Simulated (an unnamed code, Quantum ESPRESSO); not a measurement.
# honeycomb ZnO, 1 layer: response to a perpendicular field, part 3 of 5

How does honeycomb ZnO, 1 layer respond to a gate-like field without added charge?

Quantum ESPRESSO 7.5; plane-wave DFT, PBE, GBRV ultrasoft pseudopotentials; geometry and cross-check by the unnamed code with PAW datasets.

So far. Step 3 (Self-consistent run: no field): The run needed 10 iterations to bring the estimated error under 1e-09 Ry. Step 4 (Potential by pp.x): The vacuum is flat to 0.1 meV/Å, so its level is well defined. Inside the slab the curve depends on the local part of the pseudopotentials; only the vacuum level has a meaning of its own.

**5. Bands along a path: no field**

The density is frozen and the levels are solved along a path.

Input file f0.bands.in:

```
&control
  prefix = 'f0.bands'
  outdir = './out'
  pseudo_dir = './pseudo'
  calculation = 'bands'
  tefield = .true.
  dipfield = .true.
/
&system
  ibrav = 0
  nat = 2
  ntyp = 2
  ecutwfc = 40
  ecutrho = 200
  occupations = 'smearing'
  smearing = 'fd'
  degauss = 0.004
  edir = 3
  emaxpos = 0.97
  eopreg = 0.04
  eamp = 0.0
  nbnd = 19
/
&electrons
  conv_thr = 1e-07
  mixing_beta = 0.4
  electron_maxstep = 120
  mixing_mode = 'local-TF'
/
ATOMIC_SPECIES
  O   15.9990  o_pbe_v1.2.uspp.F.UPF
  Zn  65.3800  zn_pbe_v1.uspp.F.UPF
CELL_PARAMETERS angstrom
  3.27765613452329 -0.00000000000000 0.00000000000000
  -1.63882806726165 2.83853347736708 0.00000000000000
  0.00000000000000 0.00000000000000 17.00000000000000
ATOMIC_POSITIONS crystal
  O   0.666666666667 0.333333333333 0.499999958694
  Zn  0.333333333333 0.666666666667 0.500000041306
K_POINTS crystal_b
4
  0.0000000000 0.0000000000 0.0000000000 14
  0.5000000000 0.0000000000 0.0000000000 14
  0.3333333333 0.3333333333 0.0000000000 14
  0.0000000000 0.0000000000 0.0000000000 1
```

Launch:

```bash
> cp -r out/f0.save out/f0.bands.save
> cp out/f0.xml out/f0.bands.xml
> OMP_NUM_THREADS=1 mpirun -n 4 pw.x -nk 4 -in f0.bands.in > f0.bands.out
```

What it wrote:

```text
[banner, memory and clock lines left out]
Program PWSCF v.7.5 starts

          URL

     Presently no symmetry can be used with electric field

     Atomic positions and unit cell read from directory:
     ./out/f0.bands.save/

     G-vector sticks info

     bravais-lattice index     =            0
     lattice parameter (alat)  =       6.1939  a.u.
     unit-cell volume          =    1067.3404 (a.u.)^3
     number of atoms/cell      =            2
     number of atomic types    =            2
     number of electrons       =        26.00
     number of Kohn-Sham states=           19
     kinetic-energy cutoff     =      40.0000  Ry
     charge density cutoff     =     200.0000  Ry
     Exchange-correlation= SLA  PW   PBE  PBE
                           (   1   4   3   4   0   0   0)

     celldm(1)=   6.193872  celldm(2)=   0.000000  celldm(3)=   0.000000
     celldm(4)=   0.000000  celldm(5)=   0.000000  celldm(6)=   0.000000

     crystal axes: (cart. coord. in units of alat)
               a(1) = (   1.000000  -0.000000   0.000000 )
               a(2) = (  -0.500000   0.866025   0.000000 )
               a(3) = (   0.000000   0.000000   5.186633 )

     reciprocal axes: (cart. coord. in units 2 pi/alat)
               b(1) = (  1.000000  0.577350 -0.000000 )
               b(2) = (  0.000000  1.154701 -0.000000 )
               b(3) = ( -0.000000 -0.000000  0.192803 )

     PseudoPot. # 1 for O  read from file:
     ./pseudo/o_pbe_v1.2.uspp.F.UPF
     Pseudo is Ultrasoft + core correction, Zval =  6.0
     Generated by new atomic code, or converted to UPF format
     Using radial grid of  737 points,  5 beta functions with:
                l(1) =   0
                l(2) =   0
                l(3) =   1
                l(4) =   1
                l(5) =   2
     Q(r) pseudized with  8 coefficients,  rinner =    0.900   0.900   0.900
                                                       0.900   0.900

     PseudoPot. # 2 for Zn read from file:
     ./pseudo/zn_pbe_v1.uspp.F.UPF
     Pseudo is Ultrasoft, Zval = 20.0
     Generated by new atomic code, or converted to UPF format
     Using radial grid of  943 points,  6 beta functions with:
                l(1) =   0
                l(2) =   0
                l(3) =   1
                l(4) =   1
                l(5) =   2
                l(6) =   2
     Q(r) pseudized with  8 coefficients,  rinner =    1.100   1.100   1.100
                                                       1.100   1.100

     atomic species   valence    mass     pseudopotential
     O                 6.00    15.99900     O ( 1.00)
     Zn               20.00    65.38000     Zn( 1.00)

     No symmetry found

   Cartesian axes

     site n.     atom                  positions (alat units)
         1        O      tau(   1) = (   0.5000000   0.2886751   2.5933164  )
         2        Zn     tau(   2) = (  -0.0000000   0.5773503   2.5933168  )

     number of k points=    43  Fermi-Dirac smearing, width (Ry)=  0.0040
                       cart. coord. in units 2pi/alat
        k(    1) = (   0.0000000   0.0000000   0.0000000), wk =   0.0465116
        k(    2) = (   0.0357143   0.0206197   0.0000000), wk =   0.0465116
        k(    3) = (   0.0714286   0.0412393   0.0000000), wk =   0.0465116
        k(    4) = (   0.1071429   0.0618590   0.0000000), wk =   0.0465116
        k(    5) = (   0.1428571   0.0824786   0.0000000), wk =   0.0465116
        k(    6) = (   0.1785714   0.1030983   0.0000000), wk =   0.0465116
        k(    7) = (   0.2142857   0.1237179   0.0000000), wk =   0.0465116
        k(    8) = (   0.2500000   0.1443376   0.0000000), wk =   0.0465116
        k(    9) = (   0.2857143   0.1649572   0.0000000), wk =   0.0465116
        k(   10) = (   0.3214286   0.1855769   0.0000000), wk =   0.0465116
        k(   11) = (   0.3571429   0.2061965   0.0000000), wk =   0.0465116
        k(   12) = (   0.3928571   0.2268162   0.0000000), wk =   0.0465116
        k(   13) = (   0.4285714   0.2474358   0.0000000), wk =   0.0465116
        k(   14) = (   0.4642857   0.2680555   0.0000000), wk =   0.0465116
        k(   15) = (   0.5000000   0.2886751   0.0000000), wk =   0.0465116
        k(   16) = (   0.4880952   0.3092948   0.0000000), wk =   0.0465116
        k(   17) = (   0.4761905   0.3299144   0.0000000), wk =   0.0465116
        k(   18) = (   0.4642857   0.3505341   0.0000000), wk =   0.0465116
        k(   19) = (   0.4523810   0.3711537   0.0000000), wk =   0.0465116
        k(   20) = (   0.4404762   0.3917734   0.0000000), wk =   0.0465116
        k(   21) = (   0.4285714   0.4123930   0.0000000), wk =   0.0465116
        k(   22) = (   0.4166667   0.4330127   0.0000000), wk =   0.0465116
        k(   23) = (   0.4047619   0.4536324   0.0000000), wk =   0.0465116
        k(   24) = (   0.3928571   0.4742520   0.0000000), wk =   0.0465116
        k(   25) = (   0.3809524   0.4948717   0.0000000), wk =   0.0465116
        k(   26) = (   0.3690476   0.5154913   0.0000000), wk =   0.0465116
        k(   27) = (   0.3571429   0.5361110   0.0000000), wk =   0.0465116
        k(   28) = (   0.3452381   0.5567306   0.0000000), wk =   0.0465116
        k(   29) = (   0.3333333   0.5773503   0.0000000), wk =   0.0465116
        k(   30) = (   0.3095238   0.5361110   0.0000000), wk =   0.0465116
        k(   31) = (   0.2857143   0.4948717   0.0000000), wk =   0.0465116
        k(   32) = (   0.2619048   0.4536324   0.0000000), wk =   0.0465116
        k(   33) = (   0.2380952   0.4123930   0.0000000), wk =   0.0465116
        k(   34) = (   0.2142857   0.3711537   0.0000000), wk =   0.0465116
        k(   35) = (   0.1904762   0.3299144   0.0000000), wk =   0.0465116
        k(   36) = (   0.1666667   0.2886751   0.0000000), wk =   0.0465116
        k(   37) = (   0.1428571   0.2474358   0.0000000), wk =   0.0465116
        k(   38) = (   0.1190476   0.2061965   0.0000000), wk =   0.0465116
        k(   39) = (   0.0952381   0.1649572   0.0000000), wk =   0.0465116
        k(   40) = (   0.0714286   0.1237179   0.0000000), wk =   0.0465116
        k(   41) = (   0.0476190   0.0824786   0.0000000), wk =   0.0465116
        k(   42) = (   0.0238095   0.0412393   0.0000000), wk =   0.0465116
        k(   43) = (   0.0000000   0.0000000   0.0000000), wk =   0.0465116

     Dense  grid:    50821 G-vectors     FFT dimensions: (  27,  27, 150)

     Smooth grid:    36573 G-vectors     FFT dimensions: (  25,  25, 135)

     The potential is recalculated from file :
     ./out/f0.bands.save/charge-density

     negative rho (up, down):  5.248E-04 0.000E+00

     Adding external electric field

     Computed dipole along edir(3) :
[...]
k = 0.3571 0.2062 0.0000 (  4581 PWs)   bands (ev):

  -126.8881 -81.2261 -81.0033 -81.0022 -20.1552  -9.1872  -8.5959  -8.3055
    -7.8822  -7.7578  -6.1634  -4.5940  -4.3192   1.8247   2.6311   4.0687
     4.7727   5.0887   5.9975

          k = 0.3929 0.2268 0.0000 (  4573 PWs)   bands (ev):

  -126.8881 -81.2261 -81.0035 -81.0022 -20.1146  -9.1295  -8.5065  -8.3367
    -7.8854  -7.7433  -6.4400  -4.7519  -4.1921   2.2192   2.8189   4.5387
     5.1673   5.2507   5.9548

          k = 0.4286 0.2474 0.0000 (  4562 PWs)   bands (ev):

  -126.8881 -81.2261 -81.0036 -81.0023 -20.0838  -9.0736  -8.4347  -8.3592
    -7.8878  -7.7292  -6.6609  -4.8744  -4.0957   2.5819   2.9802   4.8661
     5.2595   5.5532   6.3039

          k = 0.4643 0.2681 0.0000 (  4560 PWs)   bands (ev):

  -126.8881 -81.2261 -81.0037 -81.0023 -20.0646  -9.0319  -8.3879  -8.3728
    -7.8893  -7.7176  -6.8067  -4.9523  -4.0355   2.8649   3.0927   4.7304
     5.7377   5.8407   6.7326

          k = 0.5000 0.2887 0.0000 (  4576 PWs)   bands (ev):

  -126.8881 -81.2261 -81.0037 -81.0023 -20.0580  -9.0162  -8.3774  -8.3716
    -7.8898  -7.7129  -6.8583  -4.9791  -4.0150   2.9799   3.1337   4.6394
     5.9347   6.2728   6.4095

          k = 0.4881 0.3093 0.0000 (  4574 PWs)   bands (ev):

  -126.8881 -81.2261 -81.0037 -81.0023 -20.0574  -9.0139  -8.3770  -8.3676
    -7.8909  -7.7119  -6.8592  -4.9962  -4.0130   2.9964   3.1389   4.6456
     5.9405   6.2810   6.4172

          k = 0.4762 0.3299 0.0000 (  4572 PWs)   bands (ev):

  -126.8881 -81.2261 -81.0037 -81.0023 -20.0555  -9.0072  -8.3759  -8.3560
    -7.8941  -7.7087  -6.8618  -5.0467  -4.0070   3.0448   3.1547   4.6642
     5.9576   6.3055   6.4404

          k = 0.4643 0.3505 0.0000 (  4564 PWs)   bands (ev):

  -126.8881 -81.2261 -81.0036 -81.0023 -20.0523  -8.9961  -8.3741  -8.3369
    -7.8993  -7.7031  -6.8660  -5.1284  -3.9973   3.1221   3.1806   4.6959
     5.9859   6.3461   6.4791

          k = 0.4524 0.3712 0.0000 (  4576 PWs)   bands (ev):

  -126.8881 -81.2261 -81.0036 -81.0024 -20.0481  -8.9811  -8.3717  -8.3112
    -7.9061  -7.6944  -6.8716  -5.2378  -3.9842   3.2163   3.2234   4.7416
     6.0247   6.4025   6.5333

          k = 0.4405 0.3918 0.0000 (  4594 PWs)   bands (ev):

  -126.8881 -81.2261 -81.0036 -81.0024 -20.0429  -8.9625  -8.3688  -8.2799
    -7.9143  -7.6816  -6.8782  -5.3708  -3.9682   3.2610   3.3427   4.8024
     6.0733   6.4741   6.6031

          k = 0.4286 0.4124 0.0000 (  4574 PWs)   bands (ev):

  -126.8881 -81.2261 -81.0036 -81.0025 -20.0370  -8.9409  -8.3657  -8.2447
    -7.9234  -7.6633  -6.8854  -5.5228  -3.9501   3.3137   3.4729   4.8799
     6.1305   6.5599   6.6885

          k = 0.4167 0.4330 0.0000 (  4570 PWs)   bands (ev):

  -126.8881 -81.2261 -81.0035 -81.0026 -20.0307  -8.9170  -8.3625  -8.2077
    -7.9330  -7.6376  -6.8924  -5.6888  -3.9305   3.3731   3.6069   4.9756
     6.1945   6.6585   6.7896

          k = 0.4048 0.4536 0.0000 (  4558 PWs)   bands (ev):

  -126.8881 -81.2260 -81.0035 -81.0026 -20.0241  -8.8918  -8.3594  -8.1716
    -7.9426  -7.6024  -6.8985  -5.8642  -3.9104   3.4371   3.7377   5.0904
     6.2626   6.7666   6.9060

          k = 0.3929 0.4743 0.0000 (  4548 PWs)   bands (ev):

  -126.8881 -81.2260 -81.0035 -81.0027 -20.0176  -8.8662  -8.3566  -8.1390
    -7.9516  -7.5560  -6.9027  -6.0442  -3.8905   3.5035   3.8595   5.2237
     6.3312   6.8775   7.0372

          k = 0.3810 0.4949 0.0000 (  4540 PWs)   bands (ev):

  -126.8881 -81.2260 -81.0034 -81.0028 -20.0116  -8.8415  -8.3543  -8.1120
    -7.9596  -7.4978  -6.9036  -6.2240  -3.8719   3.5688   3.9679   5.3725
     6.3951   6.9722   7.1820

          k = 0.3690 0.5155 0.0000 (  4548 PWs)   bands (ev):

  -126.8881 -81.2260 -81.0034 -81.0029 -20.0063  -8.8193  -8.3525  -8.0915
    -7.9662  -7.4294  -6.8995  -6.3981  -3.8557   3.6289   4.0598   5.5299
     6.4478   7.0051   7.3392

          k = 0.3571 0.5361 0.0000 (  4556 PWs)   bands (ev):

  -126.8881 -81.2260 -81.0033 -81.0029 -20.0021  -8.8013  -8.3515  -8.0776
    -7.9711  -7.3566  -6.8880  -6.5588  -3.8429   3.6788   4.1320   5.6823
     6.4838   6.9397   7.5088

          k = 0.3452 0.5567 0.0000 (  4546 PWs)   bands (ev):

  -126.8881 -81.2260 -81.0033 -81.0030 -19.9993  -8.7892  -8.3509  -8.0697
    -7.9741  -7.2929  -6.8671  -6.6914  -3.8344   3.7127   4.1805   5.8030
     6.5012   6.8350   7.6576

          k = 0.3333 0.5774 0.0000 (  4554 PWs)   bands (ev):

  -126.8881 -81.2260 -81.0033 -81.0030 -19.9983  -8.7849  -8.3508  -8.0671
    -7.9751  -7.2644  -6.8502  -6.7535  -3.8314   3.7251   4.1987   5.8506
     6.5051   6.7853   7.6671

          k = 0.3095 0.5361 0.0000 (  4542 PWs)   bands (ev):

  -126.8881 -81.2260 -81.0033 -81.0029 -20.0028  -8.8042  -8.3506  -8.0789
    -7.9714  -7.3725  -6.8290  -6.5944  -3.8453   3.6703   4.1040   5.7276
     6.4980   6.8814   7.2338

          k = 0.2857 0.4949 0.0000 (  4540 PWs)   bands (ev):

  -126.8881 -81.2260 -81.0034 -81.0028 -20.0176  -8.8619  -8.3480  -8.1243
    -7.9617  -7.5410  -6.7200  -6.3051  -3.8909   3.5117   3.7905   5.6124
     6.3149   6.3849   7.2194

          k = 0.2619 0.4536 0.0000 (  4558 PWs)   bands (ev):

  -126.8881 -81.2261 -81.0034 -81.0027 -20.0439  -8.9481  -8.3399  -8.2172
    -7.9481  -7.6555  -6.5525  -5.9641  -3.9721   3.2832   3.3134   5.4460
     5.8066   5.9811   6.7742

          k = 0.2381 0.4124 0.0000 (  4552 PWs)   bands (ev):

  -126.8881 -81.2261 -81.0033 -81.0026 -20.0817  -9.0458  -8.3476  -8.3237
    -7.9326  -7.7151  -6.3316  -5.5967  -4.0896   2.7688   3.0239   4.8701
     5.4623   5.7463   6.3043

          k = 0.2143 0.3712 0.0000 (  4562 PWs)   bands (ev):

  -126.8881 -81.2261 -81.0032 -81.0024 -20.1303  -9.1384  -8.4921  -8.2976
    -7.9168  -7.7466  -6.0622  -5.2182  -4.2408   2.2115   2.7596   4.2806
     4.9583   5.3890   6.2989

          k = 0.1905 0.3299 0.0000 (  4560 PWs)   bands (ev):

  -126.8881 -81.2261 -81.0031 -81.0023 -20.1875  -9.2147  -8.6361  -8.2606
    -7.9019  -7.7675  -5.7509  -4.8415  -4.4195   1.6659   2.5030   3.7427
     4.5024   4.8861   6.5501

          k = 0.1667 0.2887 0.0000 (  4572 PWs)   bands (ev):

  -126.8881 -81.2261 -81.0029 -81.0022 -20.2504  -9.2694  -8.7730  -8.2129
    -7.8886  -7.7849  -5.4054  -4.6173  -4.4788   1.1421   2.2597   3.2632
     4.1038   4.4072   6.2516

          k = 0.1429 0.2474 0.0000 (  4554 PWs)   bands (ev):

  -126.8881 -81.2261 -81.0027 -81.0021 -20.3155  -9.3021  -8.8988  -8.1556
    -7.8773  -7.8010  -5.0335  -4.8244  -4.1417   0.6446   2.0337   2.8445
     3.7641   3.9781   5.9689

          k = 0.1190 0.2062 0.0000 (  4548 PWs)   bands (ev):

  -126.8882 -81.2262 -81.0024 -81.0020 -20.3789  -9.3159  -9.0106  -8.0911
    -7.8681  -7.8162  -5.0300  -4.6441  -3.8409   0.1748   1.8294   2.4877
     3.4818   3.6068   5.7297

          k = 0.0952 0.1650 0.0000 (  4533 PWs)   bands (ev):

  -126.8882 -81.2262 -81.0022 -81.0019 -20.4369  -9.3156  -9.1058  -8.0231
    -7.8608  -7.8303  -5.2230  -4.2479  -3.5851  -0.2659   1.6524   2.1938
     3.2544   3.2974   5.5358

          k = 0.0714 0.1237 0.0000 (  4557 PWs)   bands (ev):

  -126.8882 -81.2262 -81.0020 -81.0018 -20.4859  -9.3071  -9.1823  -7.9574
    -7.8555  -7.8425  -5.3919  -3.8596  -3.3811  -0.6732   1.5081   1.9637
     3.0531   3.0795   5.3866

          k = 0.0476 0.0825 0.0000 (  4575 PWs)   bands (ev):

  -126.8882 -81.2262 -81.0019 -81.0018 -20.5232  -9.2960  -9.2383  -7.9012
    -7.8520  -7.8519  -5.5248  -3.5031  -3.2332  -1.0336   1.4013   1.7985
     2.8764   2.9554   5.2258

          k = 0.0238 0.0412 0.0000 (  4587 PWs)   bands (ev):

  -126.8882 -81.2262 -81.0018 -81.0018 -20.5464  -9.2872  -9.2724  -7.8628
    -7.8580  -7.8498  -5.6105  -3.2260  -3.1437  -1.3087   1.3358   1.6990
     2.7695   2.8813   5.1237

          k = 0.0000 0.0000 0.0000 (  4613 PWs)   bands (ev):

  -126.8882 -81.2262 -81.0017 -81.0017 -20.5543  -9.2838  -9.2838  -7.8601
    -7.8491  -7.8491  -5.6402  -3.1138  -3.1138  -1.4196   1.3138   1.6657
     2.7337   2.8566   5.0896

     XML data file, pseudopotentials, collected wavefunctions

[key lines of the parts left out:]
Dipole field          0.0000 Ry au,
```

Hardware: 4 MPI ranks of Intel Xeon Platinum 8375C at 2.90GHz (Ice Lake), shared host.

Read from the output:

| Property | Result |
| --- | --- |
| conduction bottom, on the run's zero | -1.420 eV |

Band numbers count within the set of bands kept for display. Electronic bands along the path, in eV, zero at the highest filled level of the SCF mesh; v1 is the highest filled band, c1 the lowest empty one:

```tsv
point	v4	v3	v2	v1	c1	c2	c3	c4
Γ	-4.74	-2.53	0.00	0.00	1.69	4.43	4.78	5.85
halfway	-4.69	-2.03	-1.70	-0.89	3.74	5.16	5.98	6.89
M	-4.60	-3.74	-1.87	-0.90	6.09	6.25	7.75	9.05
halfway	-4.52	-3.78	-2.58	-0.82	6.49	6.72	8.09	9.31
K	-4.15	-3.74	-3.64	-0.72	6.84	7.31	8.96	9.62
halfway	-4.67	-2.29	-1.50	-1.37	4.26	5.37	6.38	7.22
Γ	-4.74	-2.53	0.00	0.00	1.69	4.43	4.78	5.85
```

Along this path the valence top lies at Γ and the conduction bottom at Γ.

**6. Self-consistent run: field 0.1 V/Å**

eamp is the field in Hartree atomic units (1 a.u. = 51.42 V/Å). With dipfield on, it is the field in the vacuum beside an isolated sheet. The run starts from the density of the one before.

Input file f1.in:

```
&control
  prefix = 'f1'
  outdir = './out'
  pseudo_dir = './pseudo'
  calculation = 'scf'
  tprnfor = .true.
  tefield = .true.
  dipfield = .true.
/
&system
  ibrav = 0
  nat = 2
  ntyp = 2
  ecutwfc = 40
  ecutrho = 200
  occupations = 'smearing'
  smearing = 'fd'
  degauss = 0.004
  edir = 3
  emaxpos = 0.97
  eopreg = 0.04
  eamp = 0.00194469
/
&electrons
  conv_thr = 1e-09
  mixing_beta = 0.4
  electron_maxstep = 120
  mixing_mode = 'plain'
  startingpot = 'file'
/
ATOMIC_SPECIES
  O   15.9990  o_pbe_v1.2.uspp.F.UPF
  Zn  65.3800  zn_pbe_v1.uspp.F.UPF
CELL_PARAMETERS angstrom
  3.27765613452329 -0.00000000000000 0.00000000000000
  -1.63882806726165 2.83853347736708 0.00000000000000
  0.00000000000000 0.00000000000000 17.00000000000000
ATOMIC_POSITIONS crystal
  O   0.666666666667 0.333333333333 0.499999958694
  Zn  0.333333333333 0.666666666667 0.500000041306
K_POINTS automatic
  12 12 1 0 0 0
```

Launch:

```bash
> cp -r out/f0.save out/f1.save
> OMP_NUM_THREADS=1 mpirun -n 4 pw.x -nk 4 -in f1.in > f1.out
```

What it wrote:

```text
[banner, memory and clock lines left out]
Program PWSCF v.7.5 starts
[...]
number of electrons       =        26.00
     number of Kohn-Sham states=           17
     kinetic-energy cutoff     =      40.0000  Ry
     charge density cutoff     =     200.0000  Ry
[...]
number of k points=    74  Fermi-Dirac smearing, width (Ry)=  0.0040
[...]
Dense  grid:    50821 G-vectors     FFT dimensions: (  27,  27, 150)
[...]
The initial density is read from file :
[...]
negative rho (up, down):  5.248E-04 0.000E+00
[...]
Starting wfcs are   17 randomized atomic wfcs
[...]
negative rho (up, down):  5.244E-04 0.000E+00
[...]
estimated scf accuracy    <       0.00023666 Ry
[...]
negative rho (up, down):  5.244E-04 0.000E+00
[...]
estimated scf accuracy    <       0.00000693 Ry
[...]
negative rho (up, down):  5.244E-04 0.000E+00
[...]
estimated scf accuracy    <       0.00000021 Ry
[...]
negative rho (up, down):  5.244E-04 0.000E+00
[...]
estimated scf accuracy    <       0.00000003 Ry
[...]
negative rho (up, down):  5.244E-04 0.000E+00
[...]
estimated scf accuracy    <          4.2E-09 Ry
[...]
negative rho (up, down):  5.244E-04 0.000E+00
[...]
estimated scf accuracy    <          2.1E-09 Ry
[...]
negative rho (up, down):  5.245E-04 0.000E+00
[...]
Computed dipole along edir(3) :
        Dipole                0.0215 Ry au,          0.0548 Debye
        Dipole field          0.0003 Ry au,
        E field amplitude [Ha a.u.]:  1.9447E-03
        Potential amp.        0.1043 Ry
        Total length         30.8403 bohr
[...]
the Fermi energy is    -2.2269 ev
!    total energy              =    -493.88278157 Ry
     estimated scf accuracy    <          2.8E-10 Ry
     smearing contrib. (-TS)   =      -0.00000000 Ry
     internal energy E=F+TS    =    -493.88278157 Ry
[...]
one-electron contribution =   -1543.69186507 Ry
     hartree contribution      =     771.19450315 Ry
     xc contribution           =     -49.52691437 Ry
     ewald contribution        =     328.14157307 Ry
     electric field correction =      -0.00007834 Ry
     convergence has been achieved in   7 iterations
     negative rho (up, down):  5.245E-04 0.000E+00
[...]
Total force =     0.001696     Total SCF correction =     0.000227
[...]
```

This step gave:

```
free energy                          : -6719.6176 eV
Fermi energy                         : -2.227 eV
dipole along the normal              : 0.01141 e·Å
valence top, on the run's zero       : -3.100 eV
conduction bottom, on the run's zero : -1.407 eV
gap by band count                    : 1.693 eV
```

The dipole goes from 0.0000 to 0.0114 e Å, 0.1141 e Å per V/Å.

**7. Electrostatic potential**

Input file f1.pot.in:

```
&inputpp
  prefix = 'f1'
  outdir = './out'
  filplot = 'f1.pot.dat'
  plot_num = 11
/
```

Launch:

```bash
> OMP_NUM_THREADS=1 mpirun -n 4 pp.x -in f1.pot.in > f1.pot.out
```

Numbers from this step:

| Quantity | Value |
| --- | --- |
| slope of the potential above | 0.1000 eV/Å |
| upper vacuum line continued to the top atoms, over the valence top | 5.103 eV |
| slope of the potential below | 0.09997 eV/Å |
| lower vacuum line continued to the bottom atoms, over the valence top | 5.325 eV |

The slope in the vacuum is 0.100 eV/Å for an applied 0.10 V/Å, as it should be.

(Part 3 of 5 ends here.)

[Logs are printed without paths, hosts, clocks, repeated set-up lines and the standing remarks that a program may print on its own settings, such as how far it seeks lower states.]

[Hosts, paths, dates, database ids (printed as entryN), source tags and the programs' standing remarks are cut or masked in the printed files.]

[Maps of the electrostatic potential energy from the unnamed code leave out the sawtooth potential of an applied field or a dipole correction, so their vacuum need not be flat; planar profiles and work functions include it.]
